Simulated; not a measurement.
# What CuCl (model cell, started as CsCl type) distorts into

Aim: this structure of CuCl (model cell, started as CsCl type) is to be tested for unstable modes, and one is followed downhill.

Calculated with an electronic-structure code; DFT PBEsol, scalar-relativistic, plane waves, PAW; PAW set soft_1.

Report form: the programs' logs are mostly left out.

The structure was built from a prototype and need not be the compound's stable phase.

### Step 1. The starting structure

Symmetry: Pm-3m, No. 221, cubic system. Conventional cell: a = 3.115 Å, b = 3.115 Å, c = 3.115 Å, α = 90.00°, β = 90.00°, γ = 90.00°. Nearest to Cu lie 8 Cl at 2.70 Å. Cl has 8 Cu at 2.70 Å nearest. Farther neighbours and most contacts between anions are not listed.

### Step 2. Phonons on a q mesh

The cell comes from relaxations at this level that are not shown. Stability and thermal properties need the whole zone. Linear response on a 4×4×4 q mesh gives force constants as far as a supercell of that size would.

input.yaml reads:

```yaml
crystal:
  lattice:
    - [3.1145249503, 0.0, 0.0]
    - [0.0, 3.1145249503, 0.0]
    - [0.0, 0.0, 3.1145249503]
  atoms:
    - { symbol: Cu, position: [0.0, 0.0, 0.0] }
    - { symbol: Cl, position: [0.5, 0.5, 0.5] }
kpoints:
  mp_grid: { grid: [16, 16, 16] }
hamiltonian:
  xc: pbesol
  pseudopotentials: { kind: paw, paw: { folder: soft_1 }, xc_functional: pbe }
scf:
  occupations: { method: methfessel_paxton, width: 0.2 }
output:
  eigenvalues: true
phonons:
  method: dfpt
  qmesh: [4, 4, 4]
  temperatures: { t_max: 1000, t_step: 50 }
  qpath:
    path:
      - [[0.0, 0.0, 0.0], [0.0, 0.5, 0.0], [0.5, 0.5, 0.0], [0.0, 0.0, 0.0], [0.5, 0.5, 0.5], [0.0, 0.5, 0.0]]
      - [[0.5, 0.5, 0.5], [0.5, 0.5, 0.0]]
    npoints: 10
```

Started as:

```sh
dft run input.yaml --threads 4 --pin off --max-ram 10240MiB --backend cpu --events-out ev --progress --plain --runs-dir out
```

Run time: 7.9 min. Hardware: 4 threads of Arm Neoverse V1, shared host; peak memory 2.8 GiB.

Numbers from this step:

- volume per atom: 15.11 Å³
- gap on the k-mesh: 0 eV
- sum-rule residual before enforcement: 2.31e-5 eV/Å²
- lowest frequency on the path: -209.3 cm⁻¹
- point group: m-3m
- highest frequency on the path or at a solved wavevector: 269.6 cm⁻¹
- highest optical mode at the zone centre (no LO-TO term): -82.45 cm⁻¹
- lowest optical zone-centre mode: -82.45 cm⁻¹
- lowest mode on the q mesh (acoustic modes at Γ apart): -209.3 cm⁻¹

Frequencies (cm⁻¹) solved at each irreducible wavevector; negative means imaginary. Frequencies by wavevector, by row:

| q in reciprocal lattice units | star | mode 1 | mode 2 | mode 3 | mode 4 | mode 5 | mode 6 |
| --- | --- | --- | --- | --- | --- | --- | --- |
| 0 0 0 | 1 | -82.5 | -82.5 | -82.5 | 0 | 0 | 0 |
| 0 0 0.25 | 6 | -124.5 | -124.5 | -42.8 | -42.8 | 67.4 | 201.9 |
| 0 0 -0.5 | 3 | -167.8 | -167.8 | -43.8 | -43.8 | 74.8 | 269.6 |
| 0 0.25 0.25 | 12 | -156.7 | -55.2 | -52 | 45 | 172.3 | 187.7 |
| 0 0.25 -0.5 | 12 | -188.5 | -59.6 | -51.5 | 13.7 | 148.2 | 257.2 |
| 0 -0.5 -0.5 | 3 | -209.3 | -69.9 | -59.6 | -59.6 | 240.7 | 240.7 |
| 0.25 0.25 0.25 | 8 | -51.2 | -51.2 | -25 | 140.7 | 140.7 | 172.1 |
| 0.25 0.25 -0.5 | 12 | -62.8 | -46.3 | -42 | 88.3 | 125.2 | 242.5 |
| 0.25 -0.5 -0.5 | 6 | -60.1 | -56.9 | -56.9 | -10.4 | 220.4 | 220.4 |
| -0.5 -0.5 -0.5 | 1 | -52.6 | -52.6 | -52.6 | 190.4 | 190.4 | 190.4 |

Interpolated from a 4×4×4 q mesh. Phonon branches along the path, in cm⁻¹:

| point | branch 1 | branch 2 | branch 3 | branch 4 | branch 5 | branch 6 |
| --- | --- | --- | --- | --- | --- | --- |
| Γ | -82 | -82 | -82 | 0 | 0 | 0 |
| halfway | -124 | -124 | -43 | -43 | 67 | 202 |
| X | -168 | -168 | -44 | -44 | 75 | 270 |
| halfway | -188 | -60 | -52 | 14 | 148 | 257 |
| M | -209 | -70 | -60 | -60 | 241 | 241 |
| halfway | -157 | -55 | -52 | 45 | 172 | 188 |
| Γ | -82 | -82 | -82 | 0 | 0 | 0 |
| halfway | -51 | -51 | -25 | 141 | 141 | 172 |
| R | -53 | -53 | -53 | 190 | 190 | 190 |
| halfway | -63 | -46 | -42 | 88 | 125 | 242 |
| X | -168 | -168 | -44 | -44 | 75 | 270 |
| jump to R | -53 | -53 | -53 | 190 | 190 | 190 |
| halfway | -60 | -57 | -57 | -10 | 220 | 220 |
| M | -209 | -70 | -60 | -60 | 241 | 241 |

Symmetry leaves 10 wavevectors to solve. The lowest mode among them, the acoustic zeros apart, lies at q = (0, -0.5, -0.5) and is imaginary, 209.3i cm⁻¹, so the energy falls along it.

### Step 3. The mode frozen in, largest atomic shift 0 Å

The mode followed lies at q = (0, 0.25, -0.5) with frequency 188.5i cm⁻¹, one of the unstable modes though not the softest. At small amplitude the distorted cell has space group no. 67 by a symmetry search on the positions. The undistorted cell that holds it gives the zero of energy on the same k mesh.

System of this step: CuCl (model cell, started as CsCl type). Symmetry: Pm-3m, No. 221, cubic system. The conventional cell has a = 3.115 Å, b = 3.115 Å, c = 3.115 Å, α = 90.00°, β = 90.00°, γ = 90.00°. Cu has 8 Cl at 2.70 Å nearest. Nearest to Cl lie 8 Cu at 2.70 Å. Farther neighbours and most contacts between anions are not listed.

input.yaml, the sections that differ from step 2:

```yaml
crystal:
  lattice:
    - [-3.1145249503, 0.0, 0.0]
    - [0.0, 0.0, -6.2290499006]
    - [0.0, -6.2290499006, -3.1145249503]
  atoms:
    - { symbol: Cu, position: [1.0, 0.25, 0.5] }
    - { symbol: Cu, position: [1.0, 0.75, 0.5] }
    - { symbol: Cu, position: [1.0, 0.0, 1.0] }
    - { symbol: Cu, position: [1.0, 0.5, 1.0] }
    - { symbol: Cl, position: [0.5, 0.625, 0.25] }
    - { symbol: Cl, position: [0.5, 0.125, 0.25] }
    - { symbol: Cl, position: [0.5, 0.375, 0.75] }
    - { symbol: Cl, position: [0.5, 0.875, 0.75] }
kpoints:
  mp_grid: { grid: [12, 6, 6] }
output:
  forces: true
  stress: true
  eigenvalues: true
# hamiltonian, scf: as in step 2
# phonons: removed
```

It took 12 s on 4 threads; peak memory 0.8 GiB.

Numbers from this step:

* pressure: 0.007344 GPa
* energy from the undistorted cell: 0 meV/atom

The run ends at a pressure of 0.01 GPa.

### Step 4. The mode frozen in, largest atomic shift 0.6 Å

The atoms are moved along the unstable eigenvector, the largest shift by 0.6 Å, with the cell fixed.

input.yaml, the sections that differ from step 3:

```yaml
crystal:
  lattice:
    - [-3.1145249503, 0.0, 0.0]
    - [0.0, 0.0, -6.2290499006]
    - [0.0, -6.2290499006, -3.1145249503]
  atoms:
    - { symbol: Cu, position: [1.0, 0.25, 0.5] }
    - { symbol: Cu, position: [1.0, 0.75, 0.5] }
    - { symbol: Cu, position: [1.0, 0.0, 1.0] }
    - { symbol: Cu, position: [1.0, 0.5, 1.0] }
    - { symbol: Cl, position: [0.3073542484, 0.625, 0.25] }
    - { symbol: Cl, position: [0.6926457516, 0.125, 0.25] }
    - { symbol: Cl, position: [0.6926457516, 0.375, 0.75] }
    - { symbol: Cl, position: [0.3073542484, 0.875, 0.75] }
# kpoints, hamiltonian, scf, output: as in step 3
```

The job ended after 13 s (4 threads; peak memory 0.8 GiB; 50 s of CPU time).

This step gave:

```
pressure                         : 3.702 GPa
gap on the k-mesh                : 0.5008 eV
energy from the undistorted cell : -174.4 meV/atom
```

The energy, extrapolated to zero smearing, is -174.40 meV/atom against the undistorted cell.

The run ends at a pressure of 3.70 GPa, with forces up to 0.45 eV/Å.

### Step 5. Energy along the mode, all amplitudes (two of the runs are shown above)

An imaginary frequency means negative curvature, so the energy should fall and then rise again as anharmonic terms take over.

Numbers from this step:

| Item | Value |
| --- | --- |
| depth at the lowest point sampled | 174.4 meV/atom |
| largest atomic shift at that point | 0.6 Å |

Energy from the parent against largest atomic shift:

| largest atomic shift (Å) | energy from the parent (meV/atom) |
| --- | --- |
| 0.000 | 0 |
| 0.040 | -1.84 |
| 0.080 | -7.24 |
| 0.140 | -21.3 |
| 0.220 | -48.2 |
| 0.320 | -88.1 |
| 0.450 | -137 |
| 0.600 | -174 |

Displacement at unit largest shift by atom:

| atom | x (Å) | y (Å) | z (Å) | size |
| --- | --- | --- | --- | --- |
| Cu1 | 0.00 | 0.00 | 0.00 | 0.00 |
| Cu2 | 0.00 | 0.00 | 0.00 | 0.00 |
| Cu3 | 0.00 | 0.00 | 0.00 | 0.00 |
| Cu4 | 0.00 | 0.00 | 0.00 | 0.00 |
| Cl5 | 1.00 | 0.00 | 0.00 | 1.00 |
| Cl6 | -1.00 | 0.00 | 0.00 | 1.00 |
| Cl7 | -1.00 | 0.00 | 0.00 | 1.00 |
| Cl8 | 1.00 | 0.00 | 0.00 | 1.00 |

The lowest of the steps tried is the last one, at 0.6 Å, 174 meV/atom below the parent; the bottom of the well need not coincide with a step.

### Step 6. Relaxation from the frozen mode

Starting from the lowest point found, all atoms and the cell are let go, so that strain and other modes of the same symmetry can join in.

Changes to input.yaml since step 4:

```diff
@@ -25 +25,6 @@
   eigenvalues: true
+relax:
+  adjacent_minimum: "off"
+  f_tol: 0.002
+  max_steps: 120
+  cell: { stress_tol: 0.03 }
```

Wall time 7.5 min (4 threads); peak memory 1 GiB.

Step by step (22 of 29):

| step | energy less that of the first step (eV) | largest force component (eV/Å) | pressure (GPa) | volume (Å³) |
| --- | --- | --- | --- | --- |
| 1 | 0.0000 | 0.3442 | 3.70 | 120.85 |
| 2 | -0.3037 | 0.2428 | 0.81 | 127.77 |
| 4 | -0.5740 | 0.0416 | 0.43 | 135.05 |
| 5 | -0.6117 | 0.0166 | 0.01 | 137.11 |
| 6 | -0.6130 | 0.0059 | -0.01 | 136.87 |
| 8* | -0.6589 | 0.0029 | 0.57 | 136.94 |
| 9 | -0.6955 | 0.0235 | 0.34 | 139.39 |
| 10 | -0.7417 | 0.0145 | 0.45 | 141.34 |
| 12 | -0.8071 | 0.0071 | 0.03 | 147.54 |
| 13 | -0.8111 | 0.0014 | -0.04 | 148.48 |
| 14 | -0.8114 | 0.0002 | 0.01 | 148.23 |
| 16 | -0.8602 | 0.0013 | 0.31 | 150.29 |
| 17 | -0.8846 | 0.0035 | 0.28 | 153.31 |
| 18 | -0.9022 | 0.0044 | 0.19 | 156.60 |
| 20 | -0.9096 | 0.0020 | 0.02 | 160.48 |
| 21 | -0.9095 | 0.0045 | -0.03 | 160.66 |
| 22 | -0.9096 | 0.0003 | 0.00 | 160.57 |
| 24 | -0.9213 | 0.0009 | 0.07 | 161.97 |
| 25 | -0.9236 | 0.0009 | 0.06 | 164.75 |
| 26 | -0.9237 | 0.0036 | 0.05 | 167.84 |
| 28 | -0.9233 | 0.0002 | 0.00 | 168.88 |
| 29* | -0.9264 | 0.0003 | -0.01 | 168.88 |

Relaxation steps marked * repeat the geometry before them on a plane-wave basis chosen anew for their cell, so energy and pressure can jump there. Other such steps can lie between the rows shown. Relaxation step 21 was tried and not accepted.

Forces are held to the 8 operations that the run works with; a distortion that breaks them can't arise in this run.

| cell as run | before | after | change |
| --- | --- | --- | --- |
| a (Å) | 3.115 | 5.238 | +68.2 % |
| b (Å) | 6.229 | 4.997 | -19.8 % |
| c (Å) | 6.964 | 6.920 | -0.6 % |
| α (°) | 63.43 | 68.84 | +8.5 % |
| volume (Å³/atom) | 15.11 | 21.11 | +39.7 % |

The atoms that moved most (Å, as changes of fractional coordinates times the final cell):

| atom | dx | dy | dz | length |
| --- | --- | --- | --- | --- |
| Cl8 | 0.393 | 0.054 | 0.000 | 0.397 |
| Cl5 | 0.393 | -0.054 | 0.000 | 0.397 |
| Cl7 | -0.393 | 0.054 | 0.000 | 0.397 |
| Cl6 | -0.393 | -0.054 | 0.000 | 0.397 |

This step gave:

```
pressure          : -0.01194 GPa
volume per atom   : 21.11 Å³
gap on the k-mesh : 1.027 eV
```

The distorted start has space group Cmme; the relaxation ends in Cmme.

### Step 7. The new phase in its own primitive cell

The relaxed structure is symmetrised, reduced to its primitive cell and relaxed tightly, as its phonons need.

input.yaml reads:

```yaml
crystal:
  lattice:
    - [2.4983457058, -6.4529874718, 0.0]
    - [2.4983457058, 6.4529874718, 0.0]
    - [0.0, 0.0, 5.2376367979]
  atoms:
    - { symbol: Cu, position: [0.25, 0.25, 0.0] }
    - { symbol: Cu, position: [0.75, 0.75, 0.0] }
    - { symbol: Cu, position: [0.5, 0.0, 0.0] }
    - { symbol: Cu, position: [0.0, 0.5, 0.0] }
    - { symbol: Cl, position: [0.3791817161, 0.6208182839, 0.767717517] }
    - { symbol: Cl, position: [0.8791817161, 0.1208182839, 0.232282483] }
    - { symbol: Cl, position: [0.6208182839, 0.3791817161, 0.232282483] }
    - { symbol: Cl, position: [0.1208182839, 0.8791817161, 0.767717517] }
kpoints:
  mp_grid: { grid: [6, 6, 6] }
hamiltonian:
  xc: pbesol
  pseudopotentials: { kind: paw, paw: { folder: soft_1 }, xc_functional: pbe }
scf:
  occupations: { method: fixed }
output:
  forces: true
  stress: true
  eigenvalues: true
relax:
  adjacent_minimum: "off"
  f_tol: 0.001
  max_steps: 60
  cell: { stress_tol: 0.01 }
```

Run time: 69 s. Hardware: 4 threads; peak memory 0.81 GiB; 4.5 min of CPU time.

The steps of the relaxation:

| step | energy less that of the first step (eV) | largest force component (eV/Å) | pressure (GPa) | volume (Å³) |
| --- | --- | --- | --- | --- |
| 1 | 0.0000 | 0.0003 | -0.01 | 168.88 |
| 2 | -0.0001 | 0.0005 | -0.01 | 168.75 |
| 3 | -0.0005 | 0.0011 | 0.01 | 167.94 |
| 4 | -0.0005 | 0.0009 | 0.01 | 167.94 |
| 5 | -0.0005 | 0.0001 | 0.00 | 167.96 |
| 6 | -0.0006 | 0.0001 | 0.00 | 167.91 |
| 7* | -0.0001 | 0.0001 | 0.00 | 167.91 |

Relaxation steps marked * repeat the geometry before them on a plane-wave basis chosen anew for their cell, so energy and pressure can jump there.

The run keeps the 8 symmetry operations that it works with, so distortions that break them were not tested.

| conventional cell, symmetrised | before | after | change |
| --- | --- | --- | --- |
| a (Å) | 4.997 | 5.000 | +0.1 % |
| b (Å) | 12.906 | 12.907 | +0.0 % |
| c (Å) | 5.238 | 5.204 | -0.7 % |
| volume (Å³/atom) | 21.11 | 20.99 | -0.6 % |

Numbers from this step:

| Property | Result |
| --- | --- |
| pressure | 9.56e-4 GPa |
| gap on the k-mesh | 1.016 eV |
| volume per atom | 20.99 Å³ |
| direct gap on mesh | 1.145 eV |

The largest force component left is 0.079 meV/Å and the pressure is 0.001 GPa, within the tolerances set. The cell now holds 20.99 Å³/atom.

(Part 1 of 2 ends here.)

[Logs are printed without paths, hosts, clocks, repeated set-up lines and the standing remarks that a program may print on its own settings, such as how far it seeks lower states.]

[Hosts, paths, dates, database ids (printed as entryN), source tags and the programs' standing remarks are cut or masked in the printed files.]
